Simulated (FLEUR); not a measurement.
# Magnetic state of FeO (Wuestite) from several starts

A self-consistent run ends on one state, which hangs on the start. Several orders of FeO (Wuestite) are started in FLEUR and their energies compared.

Program: FLEUR MaX-R8.1. Level of theory: LDA (VWN) with U = 5.4 eV, J = 0.9 eV on Fe d; all-electron FLAPW, Dirac cores, scalar-relativistic bands. Results are calculated unless marked as measured.

The database entry behind the starting cell differs from later determinations by our own check (inexact against later determinations), so it need not match the best structure at ambient conditions.

**1. Set-up**

The structure is cubic, space group Fm-3m (No. 225). Conventional cell: a = 4.311 Å, b = 4.311 Å, c = 4.311 Å, α = 90.00°, β = 90.00°, γ = 90.00°. Nearest to Fe lie 6 O at 2.16 Å. Nearest to O lie 6 Fe at 2.16 Å. Farther neighbours and most contacts between anions are not listed.

As a file:

```
Fe O
1.0
     0.00000    2.15540    2.15540
     2.15540    0.00000    2.15540
     2.15540    2.15540    0.00000
Fe O
1 1
Direct
  0.00000 0.00000 0.00000
  0.50000 0.50000 0.50000
```

**2. Run 1 (ferro +)**

The parallel start comes first: it shows whether parallel moments hold. A Hubbard U acts on the open shell, since semilocal functionals spread its electrons too much.

inpgen writes inp.xml from crystal.txt; cutoffs, mixing, functional, smearing and local orbitals are then set in the file. The k list default-1 (kpts.xml, not shown) is a Γ-centred 8×8×8 mesh; where the ranks do not divide the number of points, some are split in two of half the weight.

inp.xml

```
<?xml version="1.0" encoding="UTF-8" standalone="no"?>
<fleurInput fleurInputVersion="0.39">
   <comment>
      FeO
   </comment>
   <calculationSetup>
      <cutoffs Kmax="4.2" Gmax="12.6" GmaxXC="12.6" numbands="0"/>
      <scfLoop itmax="130" minDistance="0.0001" maxIterBroyd="15" imix="Anderson" alpha="0.05" precondParam="0.0" spinf="2.0" sdNocoIR="T"/>
      <coreElectrons ctail="T" frcor="F" kcrel="0" coretail_lmax="0"/>
      <xcFunctional name="vwn" relativisticCorrections="F"/>
      <magnetism jspins="2"/>
      <soc l_soc="F" theta="0.0" phi="0.0" spav="F"/>
      <expertModes spex="0" secvar="F"/>
      <geometryOptimization l_f="F" forcealpha="1.0" forcemix="BFGS" epsdisp="0.00001" epsforce="0.00001"/>
      <ldaU l_linMix="F" mixParam="0.05" spinf="1.0"/>
   </calculationSetup>
   <cell>
      <bzIntegration valenceElectrons="22.0" mode="hist" fermiSmearingEnergy="0.00110248">
         <kPointListSelection listName="default-1"/>
         <xi:include xmlns:xi="http://www.w3.org/2001/XInclude" href="kpts.xml"> </xi:include>
      </bzIntegration>
      <xi:include xmlns:xi="http://www.w3.org/2001/XInclude" href="sym.xml"> </xi:include>
      <bulkLattice scale="1.0">
         <bravaisMatrix>
            <row-1>    0.0000000000000000     4.0731156889628402     4.0731156889628402</row-1>
            <row-2>    4.0731156889628402     0.0000000000000000     4.0731156889628402</row-2>
            <row-3>    4.0731156889628402     4.0731156889628402     0.0000000000000000</row-3>
         </bravaisMatrix>
      </bulkLattice>
   </cell>
   <atomSpecies>
      <species name="Iron (Fe) 4.000" element="Fe" atomicNumber="26">
         <mtSphere radius="2.54" gridPoints="839" logIncrement="0.015"/>
         <atomicCutoffs lmax="10" lnonsphr="8"/>
         <electronConfig flipSpins="F">
            <coreConfig>(1s1/2) (2s1/2) (2p1/2) (2p3/2)</coreConfig>
            <valenceConfig>(3s1/2) (3p1/2) (3p3/2) (4s1/2) (3d3/2) (3d5/2)</valenceConfig>
            <stateOccupation state="(3d3/2)" spinUp="2.0" spinDown="0.4"/>
            <stateOccupation state="(3d5/2)" spinUp="3.0" spinDown="0.6"/>
         </electronConfig>
         <energyParameters s="4" p="4" d="3" f="4"/>
         <ldaU l="2" U="5.4" J="0.9" l_amf="F"/>
         <lo type="SCLO" l="0" n="3" eDeriv="0"/>
         <lo type="SCLO" l="1" n="3" eDeriv="0"/>
      </species>
      <species name="Oxygen (O)" element="O" atomicNumber="8">
         <mtSphere radius="1.43" gridPoints="473" logIncrement="0.022"/>
         <atomicCutoffs lmax="6" lnonsphr="4"/>
         <electronConfig flipSpins="F">
            <coreConfig>(1s1/2)</coreConfig>
            <valenceConfig>(2s1/2) (2p1/2) (2p3/2)</valenceConfig>
            <stateOccupation state="(2p1/2)" spinUp="0.666667" spinDown="0.666667"/>
            <stateOccupation state="(2p3/2)" spinUp="1.333333" spinDown="1.333333"/>
         </electronConfig>
         <energyParameters s="2" p="2" d="3" f="4"/>
      </species>
   </atomSpecies>
   <atomGroups>
      <atomGroup species="Iron (Fe) 4.000">
         <relPos label="                   1">.0000000000 .0000000000 .0000000000</relPos>
         <force calculate="T" relaxXYZ="TTT"/>
      </atomGroup>
      <atomGroup species="Oxygen (O)">
         <relPos label="                   2">1.000/2.000 1.000/2.000 1.000/2.000</relPos>
         <force calculate="T" relaxXYZ="TTT"/>
      </atomGroup>
   </atomGroups>
   <output dos="F" band="F" slice="F">
      <bandDOS minEnergy="-.5*Htr" maxEnergy="0.5*Htr" sigma="0.015" storeEVData="T"/>
      <plotting iplot="0" polar="F">
         <plot TwoD="T" vec1="  1.0  0.0  0.0" vec2="  0.0  1.0  0.0" vec3="  0.0  0.0  1.0" zero="  0.0  0.0  0.0" file="plot"/>
      </plotting>
      <moessbauerParams electricFieldGradient="F" isomerShift="F" coreHyperfine="F" valenceHyperfine="F"/>
   </output>
</fleurInput>
```

crystal.txt

```
FeO
&input film=F cartesian=F /
0.00000000000  2.15540000000  2.15540000000
2.15540000000  0.00000000000  2.15540000000
2.15540000000  2.15540000000  0.00000000000
1.8897261246
1.0 1.0 1.0

2
26 0.00000000000  0.00000000000  0.00000000000 : 4.000
8 0.50000000000  0.50000000000  0.50000000000

&kpt div1=8 div2=8 div3=8 gamma=T /
```

The run is started by

```console
$ OMP_NUM_THREADS=1 inpgen -f crystal.txt > inpgen.log  # inp.xml is then edited as shown
$ OMP_NUM_THREADS=1 mpirun -n 4 fleur_MPI > fleur.log
```

The program printed:

```text
Welcome to FLEUR        (www.flapw.de)
      MaX-Release 8.1          (www.max-centre.eu)

 ========== k-point set info ==========
 Selected k-point list: default-1
 k-point list type: mesh
 0 x 0 x 0
 Number of k points: 32

 ------------Calculation Setup---------------------------
 Number of MPI-tasks      :            4
 Number of PE/node        :            4
 Number of OMP-threads    :            1
 k-points in parallel     :            4
 pe's per k-point         :            1
 No of k-point loops      :            8
 Eigenvalue solver        :       lapack
 Number of basis functions:          188
 Approximate size of matrices (H+S) per k-point:         0.001 GB
 --------------------------------------------------------
 no density matrix found ... skipping LDA+U
 Reset of history
 Iteration:     1   Distance:      22.08518196 me/bohr^3
 Iteration:     2   Distance:      19.95724746 me/bohr^3
 Iteration:     3   Distance:      17.02989518 me/bohr^3
 Iteration:     4   Distance:       9.61881196 me/bohr^3
 Iteration:     5   Distance:       6.95852763 me/bohr^3
 Iteration:     6   Distance:       3.77677061 me/bohr^3
 Iteration:     7   Distance:       0.97869626 me/bohr^3
 Iteration:     8   Distance:       0.98813799 me/bohr^3
 Iteration:     9   Distance:       0.19557152 me/bohr^3
 Iteration:    10   Distance:       0.15665441 me/bohr^3
 Iteration:    11   Distance:       0.02727528 me/bohr^3
 Iteration:    12   Distance:       0.02000452 me/bohr^3
 Iteration:    13   Distance:       0.00277060 me/bohr^3
 Iteration:    14   Distance:       0.00415184 me/bohr^3
 Iteration:    15   Distance:       0.00016858 me/bohr^3
 Iteration:    16   Distance:       0.00007697 me/bohr^3

 ********************************************************************
 Run finished successfully
 Stop message:
   all done
 ********************************************************************

--- out.xml (last complete iteration) ---
<iteration numberForCurrentRun="   16" overallNumber="   16">
         [... left out ...]
         <bandgap value="0.0728103592" units="eV"/>
         <sumValenceSingleParticleEnergies value="-14.3993727155" units="Htr"/>
         <FermiEnergy value="0.3589604594" units="Htr"/>
         <valenceDensity>
            <mtCharges spin="1">
               <mtCharge atomType="1" total="9.4877904" s="1.1913871" p="3.2411865" d="4.9723254" f="0.0578523"/>
               <mtCharge atomType="2" total="2.3832737" s="0.7150104" p="1.6634322" d="0.0041786" f="0.0005465"/>
            </mtCharges>
            <mtCharges spin="2">
               <mtCharge atomType="1" total="5.7099638" s="1.1633068" p="3.2202317" d="1.2500047" f="0.0549601"/>
               <mtCharge atomType="2" total="2.1819185" s="0.6929985" p="1.4854937" d="0.0032220" f="0.0001747"/>
            </mtCharges>
            <spinDependentCharge spin="1" total="13.0019531" interstitial="1.1308891" mtSpheres="11.8710640"/>
            <spinDependentCharge spin="2" total="8.9980469" interstitial="1.1061646" mtSpheres="7.8918823"/>
            <totalCharge value="22.0000000000"/>
         </valenceDensity>
         [... left out ...]
         <allElectronCharges>
            <spinDependentCharge spin="1" total="19.0019531" interstitial="1.1308893" mtSpheres="17.8710638"/>
            <spinDependentCharge spin="2" total="14.9980469" interstitial="1.1061649" mtSpheres="13.8918820"/>
            <totalCharge value="33.9999999990"/>
         </allElectronCharges>
         <magneticMomentsInMTSpheres units="muBohr">
            <globalMagMoment atomType="1" vec="0.00000   0.00000   3.77783"/>
            <localMagMoment atomType="1" vec="0.00000   0.00000   3.77783"/>
            <globalMagMoment atomType="2" vec="0.00000   0.00000   0.20136"/>
            <localMagMoment atomType="2" vec="0.00000   0.00000   0.20136"/>
         </magneticMomentsInMTSpheres>
         <moessbauerParams unitsHFF="kG" unitsIS="e/bohr^3" unitsEFG="Htr/bohr^2">
         </moessbauerParams>
         <totalEnergy value="    -1345.2969019368" units="Htr">
            <sumOfEigenvalues value="     -772.0865379442">
               <coreElectrons value="-757.6871652287"/>
               <valenceElectrons value="-14.3993727155"/>
            </sumOfEigenvalues>
            <densityCoulombPotentialIntegral value="-2051.6291441597"/>
            <densityEffectivePotentialIntegral value="-2133.3674395975"/>
            <chargeDenXCDenIntegral value="-61.7837132999"/>
            <FockExchangeEnergyValence value="0.0000000000"/>
            <FockExchangeEnergyCore value="0.0000000000"/>
            <atomTypeDependentContributions atomType="1">
               <electronNucleiInteractionDifferentMTs value="1519.8656653618"/>
               <MadelungTerm value="-8.5179826448"/>
            </atomTypeDependentContributions>
            <atomTypeDependentContributions atomType="2">
               <electronNucleiInteractionDifferentMTs value="86.1603945850"/>
               <MadelungTerm value="-4.8749537703"/>
            </atomTypeDependentContributions>
            <dftUCorrection value="-0.4394781515"/>
            <tkbTimesEntropy value="0.0001565924"/>
            <freeEnergy value="-1345.2970585292"/>
            <extrapolationTo0K value="-1345.2969802330"/>
         </totalEnergy>
         <ldaUDensityMatrix>
            <densityMatrixFor spin="1" atomType="1" uIndex="1" l="2" U="5.40000000" J="0.90000000">
               (+0.99936,+0.00000) (+0.00000,+0.00000) (+0.00000,+0.00000) (+0.00000,+0.00000) (+0.02449,+0.00000)
               (+0.00000,+0.00000) (+0.97487,+0.00000) (+0.00000,+0.00000) (+0.00000,+0.00000) (+0.00000,+0.00000)
               (+0.00000,+0.00000) (+0.00000,+0.00000) (+1.02385,+0.00000) (+0.00000,+0.00000) (+0.00000,+0.00000)
               (+0.00000,+0.00000) (+0.00000,+0.00000) (+0.00000,+0.00000) (+0.97487,+0.00000) (+0.00000,+0.00000)
               (+0.02449,+0.00000) (+0.00000,+0.00000) (+0.00000,+0.00000) (+0.00000,+0.00000) (+0.99936,+0.00000)
            </densityMatrixFor>
            <densityMatrixFor spin="2" atomType="1" uIndex="1" l="2" U="5.40000000" J="0.90000000">
               (+0.23105,+0.00000) (+0.00000,+0.00000) (+0.00000,+0.00000) (+0.00000,+0.00000) (-0.09477,+0.00000)
               (+0.00000,+0.00000) (+0.32582,+0.00000) (+0.00000,+0.00000) (+0.00000,+0.00000) (+0.00000,+0.00000)
               (+0.00000,+0.00000) (+0.00000,+0.00000) (+0.13627,+0.00000) (+0.00000,+0.00000) (+0.00000,+0.00000)
               (+0.00000,+0.00000) (+0.00000,+0.00000) (+0.00000,+0.00000) (+0.32582,+0.00000) (+0.00000,+0.00000)
               (-0.09477,+0.00000) (+0.00000,+0.00000) (+0.00000,+0.00000) (+0.00000,+0.00000) (+0.23105,+0.00000)
            </densityMatrixFor>
         </ldaUDensityMatrix>
         <ldaUDensityMatrixConvergence>
            <distance spin="1" distance="0.000000"/>
            <distance spin="2" distance="0.000000"/>
         </ldaUDensityMatrixConvergence>
         <densityConvergence units="me/bohr^3">
            <chargeDensity spin="1" distance="0.0000626855"/>
            <chargeDensity spin="2" distance="0.0000257154"/>
            <overallChargeDensity distance="0.0000570695"/>
            <spinDensity distance="0.0000769713"/>
         </densityConvergence>
      </iteration>
```

The job ended after 8 s (4 MPI ranks of Intel Xeon Platinum 8488C (Sapphire Rapids), shared host; peak memory 0.23 GiB).

Numbers from this step:

```yaml
free_energy: -36607.3979 eV
program_s_band_gap_on_this_mesh_in_a_metal_only_a_level_spacing: 0.07281 eV
magnetization: 4.004 μB
final_state: ferromagnetic
largest_moment: 3.778 μB
```

After 16 cycles the largest moment stands at 3.78 μB.

(Continued in part 2 of 3.)

[Logs and program files are shortened in this print: banners, set-up blocks, solver, clock and traceback lines can be left out without a mark of their own.]

[Logs are printed without paths, hosts, clocks, repeated set-up lines and the standing remarks that a program may print on its own settings, such as how far it seeks lower states.]

[Hosts, paths, dates, database ids (printed as entryN), source tags and the programs' standing remarks are cut or masked in the printed files.]

[Where a cell is said to come from a database of computed structures, the database is the Materials Project.]
